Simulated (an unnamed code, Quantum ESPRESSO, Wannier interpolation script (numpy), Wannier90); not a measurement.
# free-standing square Fe monolayer, spacing 2.822 A: anisotropy of the anomalous Hall effect

The moments of free-standing square Fe monolayer, spacing 2.822 A are set along different axes. Does the Hall vector follow them, and does its size change?

Main program and level: unnamed code; PBEsol, plane waves, spinors with spin–orbit coupling; Wannier interpolation.

## 1. The starting structure

The cell holds 1 atom: 1 Fe. Cell: a = 2.822 Å, b = 2.822 Å, c = 14.000 Å, α = 90.0°, β = 90.0°, γ = 90.0°. model lattice. Vacuum lies along c.

 

## 2. Self-consistent run, the unnamed code

Anomalous and spin Hall currents need spin–orbit coupling here, so the states are spinors from the start. The run fixes the density and the energy scale for the windows of the Wannier step. With the coupling on, the direction of the moments lowers the symmetry and decides which components may be finite. A path through the zone is solved too, as a test for the model.

Starting order: parallel moments, majority spin along (0.00, 0.00, 1.00).

Input file input.yaml:

```yaml
crystal:
  lattice:
    - [2.822, 0.0, 0.0]
    - [0.0, 2.822, 0.0]
    - [0.0, 0.0, 14.0]
  atoms:
    - { symbol: Fe, position: [0.0, 0.0, 0.5], spin: 2.8, spin_axis: [0.0, 0.0, 1.0] }
kpoints:
  mp_grid: { grid: [7, 7, 1] }
  band_path:
    path: [[0.0, 0.0, 0.0], [0.0, 0.5, 0.0], [0.5, 0.5, 0.0], [0.0, 0.0, 0.0]]
    npoints: 15
scf:
  occupations: { method: fermi_dirac, width: 0.05 }
  n_extra_bands: 12
  max_iter: 120
hamiltonian:
  xc: pbesol
  pseudopotentials: { kind: nc_fr }
magnetization:
  noncollinear: true
  spin_orbit: true
basis:
  ecutwfc: 980.0
output:
  write_bands: true
  eigenvalues: true
checkpoint:
  write: ck
```

The run is started by

```
> dft run input.yaml --threads 2 --pin off --max-ram 6144MiB --backend cpu --events-out ev --progress --plain --runs-dir out
```

Numbers of over 12 decimals in the logs are rounded to 6 here.

The program printed:

```text
Warning: basis.ecutwfc = 980 eV is below the records' recommended 1224.512381 eV, and the density's cutoff is lower with it unless basis.ecutrho_ratio is high enough to keep the records' density cutoff: compare with a run at a higher cutoff
scf.n_extra_bands = 12 over 16 filled bands (N_el = 16.0): the run solves 28 bands
Engine: dft, aarch64-unknown-linux-gnu
Pseudopotentials: kind: nc_fr
[...]
k-point 0: bands = [... 12 lower, -3.8410, -3.7763, -3.4648, -2.3448, -1.3412, -1.0667, -0.7494, -0.6972, ... 8 higher]
  k-point 1: bands = [... 12 lower, -4.0354, -3.7922, -3.5662, -2.2153, -1.3060, -1.2308, -0.6483, -0.5520, ... 8 higher]
  k-point 2: bands = [... 12 lower, -3.8491, -3.7635, -3.7555, -1.8688, -1.7577, -0.9609, -0.6052, -0.3019, ... 8 higher]
  k-point 9: bands = [... 12 lower, -2.9188, -2.3230, -1.6167, -1.5384, -0.4530, -0.0844, 1.4397, 2.0825, ... 8 higher]
[key lines of the parts left out:]
SCF converged after 12 iterations
Magnetization: |M| = 3.2386 μB,  M = (+0.0000, -0.0000, +3.2386) μB
Free energy (F): -3403.688203 eV
Fermi energy:    -1.484790 eV
```

Wall time 39 s (2 threads of Arm Neoverse V2, shared host); peak memory 0.81 GiB.

Numbers from this step:

| Item | Value |
| --- | --- |
| Fermi energy | -1.485 eV |
| magnetization | 3.239 μB |

The run ends ferromagnetic, in the typed pattern.

The cutoff lies under the one recommended for these potentials, to save time; total energies need not be converged at it.

## 3. Overlaps and projections

The dense sums are done on a tight-binding model made from this coarse mesh. The frozen window covers the Fermi energy, where the model has to be best; the outer window reaches high to give the trial orbitals states to project on.

Trial orbitals: Fe 4s, Fe 4p and Fe 3d (18 spinor functions). The windows are counted from the Fermi energy of the run before: outer to 38.0 eV above it, frozen to 3.0 eV.

input.yaml, the sections that differ from step 2:

```yaml
kpoints:
  mp_grid: { grid: [7, 7, 1] }
checkpoint:
  read: ck
  post_process_only: true
output:
  wannier:
    kmesh: [5, 5, 1]
    projections:
      - { species: Fe, l: s, shell: 4 }
      - { species: Fe, l: p, shell: 4 }
      - { species: Fe, l: d, shell: 3 }
    seedname: w
    disentanglement:
      window: [-6.39, 36.52]
      frozen_window: [-6.39, 1.52]
      conv_tol: 1.0e-07
      mix: 0.5
    minimise: true
    conv_tol: 1.0e-05
    max_iter: 1500
    write_tb: true
    ahc: { kmesh: [15, 15, 1], sigma_tolerance_s_per_cm: 10.0 }
# crystal, scf, hamiltonian, magnetization, basis: as in step 2
```

The program printed:

```text
[...]
Fe: the file doesn't list 4p, so it is added from the neutral free atom
[...]
Crystal: 1 atoms, lattice volume = 111.492 Å³
Basis set: ecut = 980 eV, 7727 PW (Γ)
Bands: 28, of which v1, the nominal top of the filled ones, is band 16 counted from 1 (15 counted from 0)
Symmetry: 8 space group operations + 8 with time reversal
[...]
k-points: 10 of 49 (time reversal used)
[...]
Wannier search: line search 1 of at most 1500: gauge-dependent spread (as the search counts it) 9.0078110 Å², largest recent change 2.2e0 Å² and fall left 3.4e-2 Å² against conv_tol 1.0e-5 Å², 0 stops escaped
WARN: <dir> by an estimate from the overlaps, the levels of the selected subspace lie 0.033 eV from the frozen bands on average, midway between mesh points. Up to 0.02 eV counts as a good interpolation. More projections, another frozen window or a finer output.wannier.kmesh can bring them closer
[key lines of the parts left out:]
Magnetization: |M| = 3.2386 μB,  M = (+0.0000, +0.0000, +3.2386) μB
Free energy (F): -3403.688203 eV
Fermi energy:    -1.484790 eV
```

The job ended after 5.2 min (2 threads; peak memory 2 GiB; 10 min of CPU time).

Numbers from this step:

```
gauge-invariant spread                         : 14.86 Å²
total spread                                   : 18.88 Å²
line searches of the spread                    : 54
subspace iterations                            : 59
mean miss of frozen states between mesh points : 0.03331 eV
```

The run warns that some states missed the solver's threshold; the test on the path below shows whether that reached the model.

## 4. Interpolation on dense meshes

Now the model is summed over the zone. Several meshes show the convergence; the finer ones use the symmetry of the state to skip equivalent points.

A script picks the subspace from the projections, lowers the spread by a short descent, and takes spin and orbital operators from the orthonormalised projections. Pairs of states closer than 0.02 eV are damped in the spin and orbital sums (the key broadening serves the optics alone). Meshes are rounded to multiples of the Wannier mesh, and the results are averaged over the point group, which imposes its zeros and equalities. The tops of the windows are set anew from the energies on the Wannier mesh. The cell holds 14.0 Å along the normal, vacuum included. Logs give S/cm of that cell; tables and results give the sheet's conductance, and components with a current or field along the normal have no meaning. The axis is that of the majority spin, which the programs print as a positive magnetization.

Input file berry.in:

```
seed = w
model = projections
fermi_energy = -1.48479
temperature = 300
threads = 2
electrons = 8
moments = 0.000 -0.000 2.999
meshes = 60 60 1  125 125 1  185 185 1
reduce_mesh = true
outer_window = -6.39 35.96
frozen_window = -6.39 1.52
subspace_iterations = 15
spread_steps = 150
start = atomic
broadening = 0.1
plane = -0.5 -0.5 -0.0  1 0 0  0 1 0
plane_points = 61
node_window = 0.2
node_mesh = 14
tight_binding_limit = true
bands_file = bands.tsv
path = 0 0 0  0 0.5 0  0.5 0.5 0  0 0 0
check_window = 1.5
```

The run is started by

```
> python berry.py berry.in
```

The program printed:

```text
Wannier interpolation of Berry-phase quantities

 bands 138, functions 18, k-points 25 (5 5 1), neighbours 6
 states in the outer window: 104 to 129; frozen: 12 to 14
 subspace: Omega_I = 14.6631 A^2 after 15 iterations; least singular value of the projections 1.56e-01; spread descent 42 steps; share on the trial orbitals 0.9661
 total spread 23.4622 A^2
   n      centre (A)                     spread (A^2)
   1    0.0000    0.0000    7.0002     1.9106
   2    0.0000    0.0000    6.9998     1.9440
   3    0.0000    0.0000    6.9997     3.0252
   4    0.0000    0.0000    7.0002     3.2644
   5    0.0000    0.0000    7.0000     1.8468
   6    0.0000    0.0000    7.0000     1.9409
[...]
sums are averaged over 16 operations of the point group (8 with time reversal)
 Fermi level of the model for 8 electrons at 300 K: -1.5141 eV (-29 meV from the typed one)

 bands on the path within 1.5 eV of the Fermi level: miss against the run's own, r.m.s. 42.2 meV, largest 308 meV (533 levels)
 model ready after 3 s

 anomalous Hall conductivity at the Fermi level (S/cm)
   mesh            T = 0: yz          zx          xy    |  T: yz          zx          xy       seconds   points summed
   60   60    1          0.0         0.0      -168.2  |         0.0         0.0      -184.2       0.9      3600
  125  125    1          0.0         0.0      -170.8  |         0.0         0.0      -184.3       0.6      2275
  185  185    1          0.0         0.0      -169.4  |         0.0         0.0      -184.1       1.2      4750
 mesh 60 60 1: spin Hall z:xy x:yz y:zx     -85.9       0.3       4.9; orbital     553.6     -20.5      92.0; Nernst   0.000   0.000  -1.065
 mesh 125 125 1: spin Hall z:xy x:yz y:zx     -85.8       0.3       4.7; orbital     553.6     -20.5      91.9; Nernst   0.000   0.000  -1.078
 mesh 185 185 1: spin Hall z:xy x:yz y:zx     -85.7       0.3       4.6; orbital     553.3     -20.6      92.0; Nernst   0.000   0.000  -1.074
 without the off-diagonal position elements, mesh 125 125 1, at T:         0.0         0.0      -182.3
 largest part removed by the averaging on the shifted mesh 60 60 1 (noise of model and mesh): ahc 0, shc 0, ohc 0

 at the Fermi level, T = 300 K: states below 8.000, density of states 2.441 /eV a cell
 anomalous Nernst conductivity yz zx xy (A/(m K)):     0.000     0.000    -1.074
 plasma energies xx yy zz (eV):    3.555    3.555    0.000
 spin moment of the model (muB):    0.000    0.000    3.284
 orbital moment about the atoms (muB):   0.0000   0.0000   0.1566
 spin Hall conductivity ((hbar/e) S/cm); rows current, columns field
   x         0.0        0.0        0.0
             0.0        0.0        0.3
             0.0       -4.6        0.0
   y         0.0        0.0       -0.3
             0.0        0.0        0.0
             4.6        0.0        0.0
   z         0.0      -85.7        0.0
            85.7        0.0        0.0
             0.0        0.0        0.0
 orbital (atom-centred) Hall conductivity ((hbar/e) S/cm); rows current, columns field
   x         0.0        0.0        0.0
             0.0        0.0      -20.6
             0.0      -92.0        0.0
   y         0.0        0.0       20.6
             0.0        0.0        0.0
            92.0        0.0        0.0
   z         0.0      553.3        0.0
          -553.3        0.0        0.0
             0.0        0.0        0.0
[...]
curvature map on 61 x 61 points: largest |Omega| x y z (A^2)        0.0        0.0       16.1

 touching points of neighbouring bands within 0.2 eV: 5 found (0 s; the search isn't exhaustive)
    k (fractional)              lower band  E-EF (eV)  Chern number
  -0.4177   0.1560   0.0000        8       0.030 line or unresolved
   0.1560  -0.4177   0.0000        8       0.030 line or unresolved
  -0.2754   0.1720   0.0000        8      -0.167 line or unresolved
   0.1719  -0.2754   0.0000        8      -0.167 line or unresolved
   0.2383   0.2356   0.0000        8      -0.085 line or unresolved

 done after 7 s
```

Elapsed: 7.4 s, on 2 threads; peak memory 0.26 GiB.

Counting electrons on the dense mesh moves the Fermi energy by -29 meV from the typed one; the mesh and smearing of the self-consistent run and the miss of the model all enter. All sums of the script use the moved value.

The model follows the run's bands within 1.5 eV of the Fermi energy to 42 meV r.m.s. and 308 meV at worst, inside the 50 and 400 meV that were set as limits.

On the meshes from coarse to fine the Hall conductance at 300 K reads -0.666, -0.666 and -0.665 e²/h. The last step changes it by under 1 %, so at the Fermi energy the sum has settled for this model.

On the meshes from coarse to fine the spin Hall component z:xy at 300 K reads -0.310, -0.310 and -0.310 (hbar/e) e²/h. The last step changes it by under 1 %, so at the Fermi energy the sum has settled for this model.

T = 300 K, mesh [185, 185, 1]. Table of anomalous Hall conductivity, xy by shift of the Fermi energy, zero at the neutral filling:

shift of the Fermi energy (eV), anomalous Hall conductivity, xy (e²/h) and a bar from the least value:
```
    -1.50      -0.09 #######################
    -1.35      -0.08 #######################
    -1.20      -0.08 #######################
    -1.05      -0.09 #######################
    -0.95      -0.09 ######################
    -0.80      -0.12 ######################
    -0.65      -0.16 #####################
    -0.50      -0.16 #####################
    -0.35      -0.71 ##########
    -0.20      -1.24 
    -0.05      -0.95 ######
     0.00      -0.67 ###########
     0.05      -0.43 ################
     0.20      -0.13 ######################
     0.35      -0.06 #######################
     0.50      -0.01 ########################
     0.65       0.03 #########################
     0.80       0.10 ##########################
     0.95       0.29 ##############################
     1.05       0.14 ###########################
     1.20       0.13 ###########################
     1.35      -0.03 ########################
     1.50       0.09 ##########################
```

T = 300 K, mesh [185, 185, 1]. Spin Hall conductivity, z:xy against shift of the Fermi energy, zero at the neutral filling:

```
shift of the Fermi energy (eV)  spin Hall conductivity, z:xy ((hbar/e) e²/h)
                         -1.50                                          0.03
                         -1.35                                          0.02
                         -1.20                                          0.01
                         -1.05                                        -0.001
                         -0.95                                        -0.009
                         -0.80                                        -0.026
                         -0.65                                        -0.056
                         -0.50                                        -0.157
                         -0.35                                        -0.389
                         -0.20                                        -0.648
                         -0.05                                         -0.45
                          0.00                                         -0.31
                          0.05                                        -0.196
                          0.20                                        -0.095
                          0.35                                        -0.038
                          0.50                                        -0.005
                          0.65                                         0.013
                          0.80                                         0.048
                          0.95                                         0.167
                          1.05                                         0.087
                          1.20                                         0.071
                          1.35                                         0.097
                          1.50                                         0.049
```

## 5. Self-consistent run, the unnamed code

The moments are set along another axis, and the chain is run anew.

Starting order: parallel moments, majority spin along (1.00, 0.00, 0.00).

input.yaml, the sections that differ from step 3:

```yaml
crystal:
  lattice:
    - [2.822, 0.0, 0.0]
    - [0.0, 2.822, 0.0]
    - [0.0, 0.0, 14.0]
  atoms:
    - { symbol: Fe, position: [0.0, 0.0, 0.5], spin: 2.8, spin_axis: [1.0, 0.0, 0.0] }
kpoints:
  mp_grid: { grid: [7, 7, 1] }
  band_path:
    path: [[0.0, 0.0, 0.0], [0.0, 0.5, 0.0], [0.5, 0.5, 0.0], [0.0, 0.0, 0.0]]
    npoints: 15
output:
  write_bands: true
  eigenvalues: true
checkpoint:
  write: ck
# scf, hamiltonian, magnetization, basis: as in step 3
```

The run is started by

```
> dft run input.yaml --threads 2 --pin off --max-ram 6144MiB --backend cpu --events-out ev --progress --plain --runs-dir out
```

The program printed:

```text
[...]
Crystal: 1 atoms, lattice volume = 111.492 Å³
Basis set: ecut = 980 eV, 7727 PW (Γ)
Bands: 28, of which v1, the nominal top of the filled ones, is band 16 counted from 1 (15 counted from 0)
Symmetry: 4 space group operations + 4 with time reversal
[...]
k-points: 16 of 49
Projection manifold: j_resolved (fully-relativistic pseudo-atomic orbitals)
[...]
k-point 0: bands = [... 12 lower, -3.8147, -3.8036, -3.4695, -2.3434, -1.3460, -1.0675, -0.7485, -0.6681, ... 8 higher]
  k-point 1: bands = [... 12 lower, -4.0252, -3.8038, -3.5696, -2.2141, -1.3196, -1.2176, -0.6511, -0.5526, ... 8 higher]
  k-point 2: bands = [... 12 lower, -3.8314, -3.8067, -3.7424, -1.8690, -1.7573, -0.9602, -0.6091, -0.3007, ... 8 higher]
  k-point 15: bands = [... 12 lower, -2.9274, -2.3180, -1.6078, -1.5498, -0.4529, -0.0857, 1.4384, 2.0821, ... 8 higher]
[key lines of the parts left out:]
SCF converged after 12 iterations
Magnetization: |M| = 3.2411 μB,  M = (+3.2411, -0.0000, +0.0000) μB
Free energy (F): -3403.687678 eV
Fermi energy:    -1.487909 eV
```

Elapsed: 45 s, on 2 threads; peak memory 0.83 GiB.

Read from the output:

```yaml
fermi_energy: -1.488 eV
magnetization: 3.241 μB
```

The run ends ferromagnetic, in the typed pattern.

(Continued in part 2 of 2.)

[Logs and program files are shortened in this print: banners, set-up blocks, solver, clock and traceback lines can be left out without a mark of their own.]

[Logs are printed without paths, hosts, clocks, repeated set-up lines and the standing remarks that a program may print on its own settings, such as how far it seeks lower states.]

[Hosts, paths, dates, database ids (printed as entryN), source tags and the programs' standing remarks are cut or masked in the printed files.]

[Where a cell is said to come from a database of computed structures, the database is the Materials Project.]

[Lattice constants of own cells that a recipe calls measured were typed without a cited source.]

[This study's Quantum ESPRESSO runs used version 7.5.]
